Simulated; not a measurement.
# 2H-MoSSe bilayer (AA) in a perpendicular field

Aim: how the 2H-MoSSe bilayer (AA) screens a field along its normal, and what the field does to its bands. A positive field points along +c.

Method: plane-wave DFT, PBE-D3(BJ), built-in PAW, in the first sound run; inputs show where later runs differ.

## 1. Starting point

The cell holds 6 atoms: 2 Se, 2 Mo and 2 S. Its edges and angles: a = 3.250 Å, b = 3.250 Å, c = 27.836 Å, α = 90.0°, β = 90.0°, γ = 120.0°. Regions: layer 1: 2H-MoSSe, 3 atoms (1 Se, 1 Mo and 1 S); layer 2: 2H-MoSSe, 3 atoms (1 Se, 1 Mo and 1 S). Vacuum lies along c.

## 2. Relaxing the slab

The starting cell is a guess, so the in-plane lattice and the atoms are relaxed first, with the slab cut off from its images along the normal. The program lengthens the vector along the normal by itself, so c and the volume that it reports differ from the typed ones.

input.yaml reads:

```yaml
crystal:
  lattice:
    - [3.25, 0.0, 0.0]
    - [-1.625, 2.8145825623, 0.0]
    - [0.0, 0.0, 27.8361427565]
  atoms:
    - { symbol: Se, position: [0.3333333333, 0.6666666667, 0.3233206583] }
    - { symbol: Mo, position: [0.0, 0.0, 0.3882874707] }
    - { symbol: S, position: [0.3333333333, 0.6666666667, 0.4452151107] }
    - { symbol: Se, position: [0.3333333333, 0.6666666667, 0.5547848893] }
    - { symbol: Mo, position: [0.0, 0.0, 0.6197517018] }
    - { symbol: S, position: [0.3333333333, 0.6666666667, 0.6766793417] }
  periodic: [true, true, false]
kpoints:
  mp_grid: { grid: [12, 12, 1] }
hamiltonian:
  xc: pbe
  dispersion: d3bj
scf:
  occupations: { method: fermi_dirac, width: 0.05 }
  convergence: { dr2_threshold: 1.0e-09 }
relax:
  f_tol: 0.004
  max_steps: 90
  cell: {}
output:
  write_potential: true
  write_density: true
  volumetric_format: npy
```

Run with:

```bash
$ dft run input.yaml --threads 4 --pin off --max-ram 6144MiB --backend cpu --events-out ev --progress --plain --runs-dir out
```

Numbers of over 12 decimals in the logs are rounded to 6 here.

The program printed:

```text
Warning: crystal.periodic: the lattice vector that does not repeat stood 0.000° off the slab's normal, 27.836 Å along it as the deck builds it. The run solves the slab on a vector along the normal, 43.472 Å long, with every atom where it was (on the deck's vector they left 18.00 Å outside them, and the widest stretch free of ions among them is 3.05 Å). A fractional position that the run reports is one of the run's ce [...]
Warning: relax.cell: scf.convergence.dr2_threshold = 1e-9 eV is looser than the 1.52488397385e-10 eV advised for a relaxation that steers and ends on the stress (1e-10 eV for each atom of the cell: 6, times the square of relax.cell.stress_2d_tol = 0.05 N/m over 19.8 Å (the atoms' height at the walk's start and 5 Å past either face), 2.521e-2 GPa, over a crystal's default 0.05). What an SCF threshold leaves in a stress goes as its square root, and in the free energy as the threshold itself, and one threshold admits the most on a small cell: [figures from the program's tests cut] Set scf.convergence.dr2_threshold to 1.52488397385e-10 eV or tighter. [rest of the remark cut]
crystal.periodic: the lattice vector that does not repeat stood 0.000° off the slab's normal, 27.836 Å along it as the deck builds it. The run solves the slab on a vector along the normal, 43.472 Å long, with every atom where it was (on the deck's vector they left 18.00 Å outside them, and the widest stretch free of ions among them is 3.05 Å). A fractional position that the run reports is one of the run's cell, which [...]
Engine: dft, aarch64-unknown-linux-gnu
Pseudopotentials: kind: paw
Pseudopotential: Se, paw, valence charge 16, recommended cutoff 420 eV (normal), Se.paw
Pseudopotential: Mo, paw, valence charge 14, recommended cutoff 420 eV (normal), Mo.paw
Pseudopotential: S, paw, valence charge 6, recommended cutoff 420 eV (normal), S.paw
Functional definition: PBE
  parameter kappa = 0.804
  parameter beta = 0.066725
  exchange = pbe_x(kappa = kappa, mu = beta*pi^2/3)
  correlation = pbe_c(beta = beta)
Crystal: 6 atoms, lattice volume = 397.658 Å³
Basis set: ecut = 420 eV, 7933 PW (Γ), exchange–correlation on 48×48×600 points (8 copies of the dense FFT grid, shifted against one another)
Bands: 44, of which v1, the nominal top of the filled ones, is band 36 counted from 1 (35 counted from 0)
Symmetry: 6 space group operations
Space group: P3m1 (ITA 156), of the structure as read, at distance tolerance 7.4e-5 Å
k-points: 19 of 144 (time reversal used)
Non-local potential: Se, projectors of the file, l = 0: 2, l = 1: 2, l = 2: 3, l = 3: 1
Non-local potential: Mo, projectors of the file, l = 0: 3, l = 1: 2, l = 2: 2, l = 3: 1
Non-local potential: S, projectors of the file, l = 0: 2, l = 1: 2, l = 2: 2
PAW form: soft (Blöchl's): semilocal exchange-correlation on the pseudo side does not see the compensation charge
PAW one-centre angular grid: Se, 590 points (default); XC on 64 Gauss nodes
PAW one-centre angular grid: Mo, 590 points (default); XC on 64 Gauss nodes
PAW one-centre angular grid: S, 110 points (default); XC on 64 Gauss nodes
Initial density: superposition of atomic densities (neutral atoms: chi_scale 0, normalization atom), corrected by the library's trained network
Initial wavefunctions: pseudopotential atomic-orbital guess
Functional: x = pbe(κ = 0.804, μ = 0.219515), c = pbe(β = 0.066725)
SCF iter   1: F=—  HF=-22660.805345 eV  |F-HF|=—  |Δ(HF+E_count)|=         —  Δρ=3.82e-3  dr2=3.25e-1  ethr=1.77e-3  ⟨swp⟩=15.9  Hψ=5225  notcnv=0
preconditioner: auto → Resta (q_TF=auto, 2.052 Å⁻¹)  ε∞=3.2  [insulator: Δε(μ)=0.710 eV  Ē_g=7.563 eV  σ=0.050 eV  W_gap=1.00  n_scr=28 (ndim 8)  ℏωp=11.2 eV  f_vac=0.692  D(μ)=0.00/eV (n_scr^D=0)  ε∞_Penn≈3.2  vacuum switching on, ρ_ref=4.1e-3 e/Å³]
SCF iter   2: F=—  HF=-22660.836689 eV  |F-HF|=—  |Δ(HF+E_count)|=   3.13e-2  Δρ=4.11e-3  dr2=6.73e-1  ethr=4.51e-4  ⟨swp⟩=4.3  Hψ=1733  notcnv=0  defer=27
SCF iter   3: F=—  HF=-22660.790573 eV  |F-HF|=—  |Δ(HF+E_count)|=   4.61e-2  Δρ=1.72e-3  dr2=3.26e-2  ethr=4.51e-4  ⟨swp⟩=2.9  Hψ=1297  notcnv=0  defer=24
SCF iter   4: F=—  HF=-22660.794270 eV  |F-HF|=—  |Δ(HF+E_count)|=   3.70e-3  Δρ=9.07e-4  dr2=1.74e-2  ethr=4.53e-5  ⟨swp⟩=3.0  Hψ=1495  notcnv=0  defer=23
SCF iter   5: F=—  HF=-22660.792768 eV  |F-HF|=—  |Δ(HF+E_count)|=   1.50e-3  Δρ=2.06e-4  dr2=9.07e-4  ethr=2.42e-5  ⟨swp⟩=2.4  Hψ=994  notcnv=0  defer=23
SCF iter   6: F=—  HF=-22660.792833 eV  |F-HF|=—  |Δ(HF+E_count)|=   6.55e-5  Δρ=1.57e-4  dr2=2.28e-4  ethr=1.26e-6  ⟨swp⟩=3.1  Hψ=1513  notcnv=0  defer=23
SCF iter   7: F=—  HF=-22660.792825 eV  |F-HF|=—  |Δ(HF+E_count)|=   8.16e-6  Δρ=1.03e-4  dr2=1.69e-4  ethr=3.17e-7  ⟨swp⟩=3.4  Hψ=1639  notcnv=0  defer=24
SCF iter   8: F=—  HF=-22660.792831 eV  |F-HF|=—  |Δ(HF+E_count)|=   5.85e-6  Δρ=2.77e-5  dr2=1.19e-5  ethr=2.34e-7  ⟨swp⟩=3.5  Hψ=1497  notcnv=0  defer=24
SCF iter   9: F=—  HF=-22660.792806 eV  |F-HF|=—  |Δ(HF+E_count)|=   2.49e-5  Δρ=3.22e-5  dr2=1.30e-5  ethr=1.65e-8  ⟨swp⟩=3.3  Hψ=1836  notcnv=0  defer=24
SCF iter  10: F=—  HF=-22660.792804 eV  |F-HF|=—  |Δ(HF+E_count)|=   2.48e-6  Δρ=1.82e-5  dr2=4.66e-6  ethr=1.65e-8  ⟨swp⟩=2.9  Hψ=1172  notcnv=0  defer=24
SCF iter  11: F=—  HF=-22660.792577 eV  |F-HF|=—  |Δ(HF+E_count)|=   2.27e-4  Δρ=4.63e-6  dr2=2.20e-7  ethr=6.48e-9  ⟨swp⟩=2.3  Hψ=1508  notcnv=0  defer=23
SCF iter  12: F=—  HF=-22660.792577 eV  |F-HF|=—  |Δ(HF+E_count)|=   1.07e-8  Δρ=1.32e-6  dr2=9.44e-9  ethr=3.06e-10  ⟨swp⟩=3.0  Hψ=1741  notcnv=0  defer=23
SCF iter  13: F=—  HF=-22660.792577 eV  |F-HF|=—  |Δ(HF+E_count)|=   1.34e-8  Δρ=3.52e-7  dr2=1.19e-9  ethr=1.31e-11  ⟨swp⟩=3.4  Hψ=1864  notcnv=0  defer=23
SCF iter  14: F=-22660.792577 eV  HF=-22660.792577 eV  |F-HF|=3.64e-12  |Δ(HF+E_count)|=   1.51e-9  Δρ=1.08e-7  dr2=1.39e-10  ethr=1.39e-12  ⟨swp⟩=11.8  Hψ=6079  notcnv=0
SCF 1 converged in 14 iterations: F = -22660.792577 eV  dr2 = 1.39e-10
  greatest PAW one-centre occupation: 1.000 electrons in one spin orbital (limit 2), on the Se atom at site 3 (counted from 0), in its partial waves of l = 2
relax step   1: F+E_penalty+E_count = -22660.79257681 eV  Δ(F+E_penalty+E_count) = +0.000e0 eV  max|allowed force component| = 1.959e0 eV/Å  Δτ_max = 0.0000 Å  P = -8.176 N/m  Ω = 397.658 Å³  fix = [c, alpha, beta]  reactions: c +0.000 N/m  (14 SCF iters, accepted)
Crystal: 6 atoms, lattice volume = 393.832 Å³
Basis set: ecut = 420 eV, 7813 PW (Γ), exchange–correlation on 48×48×600 points (8 copies of the dense FFT grid, shifted against one another)
Initial density: handed on by an earlier stage of this run
[...]
SCF iter   9: F=—  HF=-22661.157228 eV  |F-HF|=—  |Δ(HF+E_count)|=   1.91e-5  Δρ=2.43e-5  dr2=6.77e-6  ethr=9.97e-9  ⟨swp⟩=3.7  Hψ=1743  notcnv=0  defer=30
SCF iter  10: F=—  HF=-22661.157218 eV  |F-HF|=—  |Δ(HF+E_count)|=   9.86e-6  Δρ=9.05e-6  dr2=5.62e-7  ethr=9.41e-9  ⟨swp⟩=2.5  Hψ=1127  notcnv=0  defer=30
SCF iter  11: F=—  HF=-22661.156990 eV  |F-HF|=—  |Δ(HF+E_count)|=   2.28e-4  Δρ=3.20e-6  dr2=4.40e-8  ethr=7.81e-10  ⟨swp⟩=3.1  Hψ=1371  notcnv=0  defer=30
SCF iter  12: F=—  HF=-22661.156990 eV  |F-HF|=—  |Δ(HF+E_count)|=   7.36e-8  Δρ=1.59e-6  dr2=4.32e-8  ethr=6.11e-11  ⟨swp⟩=3.1  Hψ=1578  notcnv=0  defer=30
SCF iter  13: F=—  HF=-22661.156990 eV  |F-HF|=—  |Δ(HF+E_count)|=   3.72e-9  Δρ=6.60e-7  dr2=4.85e-9  ethr=6.00e-11  ⟨swp⟩=2.8  Hψ=1135  notcnv=0  defer=30
SCF iter  14: F=—  HF=-22661.156990 eV  |F-HF|=—  |Δ(HF+E_count)|=   1.28e-9  Δρ=3.60e-7  dr2=1.29e-9  ethr=6.74e-12  ⟨swp⟩=3.2  Hψ=1390  notcnv=0  defer=30
SCF iter  15: F=-22661.156990 eV  HF=-22661.156990 eV  |F-HF|=6.69e-10  |Δ(HF+E_count)|=  5.24e-10  Δρ=1.49e-7  dr2=1.42e-10  ethr=1.39e-12  ⟨swp⟩=11.5  Hψ=5694  notcnv=0
SCF 3 converged in 15 iterations: F = -22661.156990 eV  dr2 = 1.42e-10
relax step   3: F+E_penalty+E_count = -22661.15699044 eV  Δ(F+E_penalty+E_count) = -1.460e-1 eV  max|allowed force component| = 2.054e-1 eV/Å  Δτ_max = 0.1945 Å  P = -2.051 N/m  Ω = 392.565 Å³  energy of the carried Pulay correction = +1.677e-4 eV  fix = [c, alpha, beta]  reactions: c -0.000 N/m  (15 SCF iters, accepted)
[...]
relax step   4: F+E_penalty+E_count = -22661.16454762 eV  Δ(F+E_penalty+E_count) = -7.557e-3 eV  max|allowed force component| = 1.105e-1 eV/Å  Δτ_max = 0.0598 Å  P = -0.266 N/m  Ω = 389.518 Å³  energy of the carried Pulay correction = +2.690e-4 eV  fix = [c, alpha, beta]  reactions: c -0.000 N/m  (12 SCF iters, accepted)
[...]
relax step   5: F+E_penalty+E_count = -22661.16526558 eV  Δ(F+E_penalty+E_count) = -7.180e-4 eV  max|allowed force component| = 4.900e-2 eV/Å  Δτ_max = 0.0242 Å  P = +0.084 N/m  Ω = 388.789 Å³  energy of the carried Pulay correction = +2.934e-4 eV  fix = [c, alpha, beta]  reactions: c +0.000 N/m  (11 SCF iters, accepted)
[...]
relax step   6: F+E_penalty+E_count = -22661.16533513 eV  Δ(F+E_penalty+E_count) = -6.956e-5 eV  max|allowed force component| = 4.381e-3 eV/Å  Δτ_max = 0.0021 Å  P = -0.005 N/m  Ω = 389.077 Å³  energy of the carried Pulay correction = +2.838e-4 eV  fix = [c, alpha, beta]  reactions: c -0.000 N/m  (9 SCF iters, accepted)
[...]
relax step   7: F+E_penalty+E_count = -22661.16533726 eV  Δ(F+E_penalty+E_count) = -2.129e-6 eV  max|allowed force component| = 5.910e-5 eV/Å  Δτ_max = 0.0003 Å  P = -0.000 N/m  Ω = 389.046 Å³  energy of the carried Pulay correction = +2.848e-4 eV  fix = [c, alpha, beta]  reactions: c -0.000 N/m  (6 SCF iters, accepted)
Initial wavefunctions: pseudopotential atomic-orbital guess (no wavefunctions were taken with the density)
iter 1 solved again at ethr=1.15e-7 eV; its pass at ethr=3.10e-3 eV (dr2=8.25e-5 eV) is discarded
SCF iter   1: F=—  HF=-22661.165216 eV  |F-HF|=—  |Δ(HF+E_count)|=         —  Δρ=1.61e-5  dr2=1.51e-7  ethr=1.15e-7  ⟨swp⟩=6.5  Hψ=9635  notcnv=0
SCF iter   2: F=—  HF=-22661.165027 eV  |F-HF|=—  |Δ(HF+E_count)|=   1.89e-4  Δρ=8.06e-6  dr2=3.74e-8  ethr=2.10e-10  ⟨swp⟩=4.3  Hψ=2305  notcnv=0
SCF iter   3: F=—  HF=-22661.165027 eV  |F-HF|=—  |Δ(HF+E_count)|=   3.24e-8  Δρ=1.84e-6  dr2=1.55e-8  ethr=5.20e-11  ⟨swp⟩=3.1  Hψ=1705  notcnv=0
SCF iter   4: F=—  HF=-22661.165027 eV  |F-HF|=—  |Δ(HF+E_count)|=   1.79e-9  Δρ=8.58e-7  dr2=1.37e-8  ethr=2.15e-11  ⟨swp⟩=3.0  Hψ=1351  notcnv=0
SCF iter   5: F=—  HF=-22661.165027 eV  |F-HF|=—  |Δ(HF+E_count)|=  6.84e-10  Δρ=3.95e-7  dr2=2.00e-9  ethr=1.91e-11  ⟨swp⟩=1.7  Hψ=1031  notcnv=0
SCF iter   6: F=-22661.165027 eV  HF=-22661.165027 eV  |F-HF|=1.75e-10  |Δ(HF+E_count)|=  2.47e-10  Δρ=1.41e-7  dr2=1.37e-10  ethr=1.39e-12  ⟨swp⟩=15.6  Hψ=6676  notcnv=0
SCF 8 converged in 6 iterations: F = -22661.165027 eV  dr2 = 1.37e-10
relax step   8: F+E_penalty+E_count = -22661.16502710 eV  Δ(F+E_penalty+E_count) = +3.102e-4 eV  max|allowed force component| = 6.814e-5 eV/Å  Δτ_max = 0.0000 Å  P = +0.003 N/m  Ω = 389.046 Å³  fix = [c, alpha, beta]  reactions: c +0.000 N/m  stress off target by 2.61e-3 N/m on what of the cell is left free  SCF on the basis re-selected at this cell (its energy is not comparable with the rows above)  (6 SCF iters)
basis re-selected at this cell: Δ(F+E_penalty+E_count) = +3.102e-4 eV, ΔP = +0.003 N/m vs the last step (what re-selecting the basis moved, of the pressure what is left beyond the Pulay correction that the steps carried, after the strain that the cell walked since its last selection, with what the two solves' SCF thresholds leave and, on support functions, any second-order correction that the steps lacked; it is no m [...]
SCF converged after 6 iterations
Free energy (F): -22661.165027 eV
Harris-Foulkes:  -22661.165027 eV  (|F-HF|=1.75e-10)
Internal energy: -22661.165022 eV  (E = F + TS)
E sigma→0 (E₀):  -22661.165025 eV
Entropy (-TS):   -0.000005 eV (-0.001 meV/atom)
Fermi energy:    -4.790662 eV
--- Per-component energies (eV) ---
  E_band       = -2193.323610
  E_kinetic    = 1336.342054
  E_local      = -358648.763919  (includes V_loc(G=0)·N_el)
  E_nonlocal   = -848.929919
  E_hartree    = 178329.824025
  E_xc         = -771.656841
  E_vxc        = -832.031757  (∫ρ·V_xc dr)
  E_paw        = -11425.547061  (= ΣΔE_a)
  E_vpaw       = 140.413799  (= ΣTr[D̂ρ^β])
  E_aug_tail   = -0.001106  (compensation charges beyond the density's cutoff)
  E_ewald      = 169369.810862
  E_disp       = -2.243116  (pairwise vdW)
  E_smearing   = -0.000005  (= −TS)
  E_closure    = 0.000000  (closes the sum)
  Σ components = -22661.165027   (vs F -22661.165027, Δ=0.00e0)
--- Forces (eV/Å), atoms counted from 1 ---
  atom   1  Se     0.00000000     0.00000000     0.00001512
  atom   2  Mo    -0.00000000     0.00000000    -0.00006877
  atom   3  S      0.00000000     0.00000000     0.00004503
  atom   4  Se     0.00000000     0.00000000    -0.00005583
  atom   5  Mo    -0.00000000     0.00000000     0.00003068
  atom   6  S      0.00000000     0.00000000     0.00002998
  max |Σ_I F_I| component: 3.78e-6 eV/Å
--- 2D stress c σ (N/m, compression-positive) ---
        0.002608       0.000000      -0.000000
       -0.000000       0.002608      -0.000000
       -0.000000      -0.000000       0.000000
  P = ½ c Tr σ = 0.0026 N/m
--- Band table (eV; the first three rows and the last of 19) ---
  k-point 0: bands = [... 32 lower, -6.4146, -6.4146, -5.9290, -5.2847, -3.0752, -3.0752, -2.7340, -2.7340, ... 4 higher]
  k-point 1: bands = [... 32 lower, -6.5531, -6.4498, -5.8772, -5.3374, -3.2567, -3.1370, -2.9958, -2.7905, ... 4 higher]
  k-point 2: bands = [... 32 lower, -6.7849, -6.5838, -6.0209, -5.5617, -3.8155, -3.4032, -3.2455, -2.9725, ... 4 higher]
  k-point 18: bands = [... 32 lower, -8.1437, -7.3840, -5.9629, -5.2798, -4.2836, -3.5977, -3.1898, -2.5953, ... 4 higher]
  the weakly bound empty levels are not read free of the cell's end (no_gap_told)
--- Relaxed structure (7 steps of the walk, 7 accepted, 1 SCFs on fresh bases) ---
  F+E_penalty+E_count = -22661.16502710 eV   max|allowed force component| = 6.814e-5 eV/Å   (the final SCF, on the basis selected at the relaxed cell)
  cell:  # Å, volume = 389.0461 Å³
    - [3.214615, 0.0, 0]
    - [-1.607307, 2.783938, 0]
    - [0, 0, 43.472286]
  atoms:
    - { symbol: Se, position: [0.333333, 0.666667, 0.204572] }
    - { symbol: Mo, position: [2.4671622769088904e-17, 4.934324554140898e-17, 0.243911] }
    - { symbol: S, position: [0.333333, 0.666667, 0.279153] }
    - { symbol: Se, position: [0.333333, 0.666667, 0.361511] }
    - { symbol: Mo, position: [2.4671622769088904e-17, 4.934324554140898e-17, 0.400833] }
    - { symbol: S, position: [0.333333, 0.666667, 0.436124] }
```

The job ended after 89 s (4 threads of Arm Neoverse V1, shared host; peak memory 0.88 GiB).

Step by step:

```
step  energy less that of the first step (eV)  largest force component (eV/Å)  volume (Å³)
   1                                   0.0000                          1.9586       397.66
   2                                  -0.2184                          1.4767       393.83
   3                                  -0.3644                          0.2054       392.56
   4                                  -0.3720                          0.1105       389.52
   5                                  -0.3727                          0.0490       388.79
   6                                  -0.3728                          0.0044       389.08
   7                                  -0.3728                          0.0001       389.05
  8*                                  -0.3724                          0.0001       389.05
```

Relaxation steps marked * repeat the geometry before them on a plane-wave basis chosen anew for their cell, so energy and pressure can jump there.

Forces are held to the 6 operations that the run works with; a distortion that breaks them can't arise in this run.

```
cell as run  before  after  change
      a (Å)   3.250  3.215  -1.1 %
      b (Å)   3.250  3.215  -1.1 %
```

The atoms that moved most (Å, along periodic axes as changes of fractional coordinates times the final cell, across vacuum about the mean position):

```
atom     dx     dy      dz  length
 Se4  0.000  0.000   0.273   0.273
  S3  0.000  0.000  -0.258   0.258
 Mo2  0.000  0.000  -0.205   0.205
 Mo5  0.000  0.000   0.174   0.174
  S6  0.000  0.000   0.123   0.123
 Se1  0.000  0.000  -0.107   0.107
```

The relaxed structure:

```cif
data_structure
_symmetry_space_group_name_H-M 'P 1'
_symmetry_Int_Tables_number 1
_cell_length_a 3.2146
_cell_length_b 3.2146
_cell_length_c 43.4723
_cell_angle_alpha 90.000
_cell_angle_beta 90.000
_cell_angle_gamma 120.000
_cell_volume 389.05
loop_
_atom_site_label
_atom_site_type_symbol
_atom_site_fract_x
_atom_site_fract_y
_atom_site_fract_z
_atom_site_occupancy
Se1 Se 0.33333 0.66667 0.20457 1
Mo2 Mo 0.00000 0.00000 0.24391 1
S3 S 0.33333 0.66667 0.27915 1
Se4 Se 0.33333 0.66667 0.36151 1
Mo5 Mo 0.00000 0.00000 0.40083 1
S6 S 0.33333 0.66667 0.43612 1
```

The lattice constant a goes from 3.250 to 3.215 Å.

(Part 1 of 4 ends here.)

[Logs are printed without paths, hosts, clocks, repeated set-up lines and the standing remarks that a program may print on its own settings, such as how far it seeks lower states.]

[Hosts, paths, dates, database ids (printed as entryN), source tags and the programs' standing remarks are cut or masked in the printed files.]

[Maps of the electrostatic potential energy from the program leave out the sawtooth potential of an applied field or a dipole correction, so their vacuum need not be flat; planar profiles and work functions include it.]
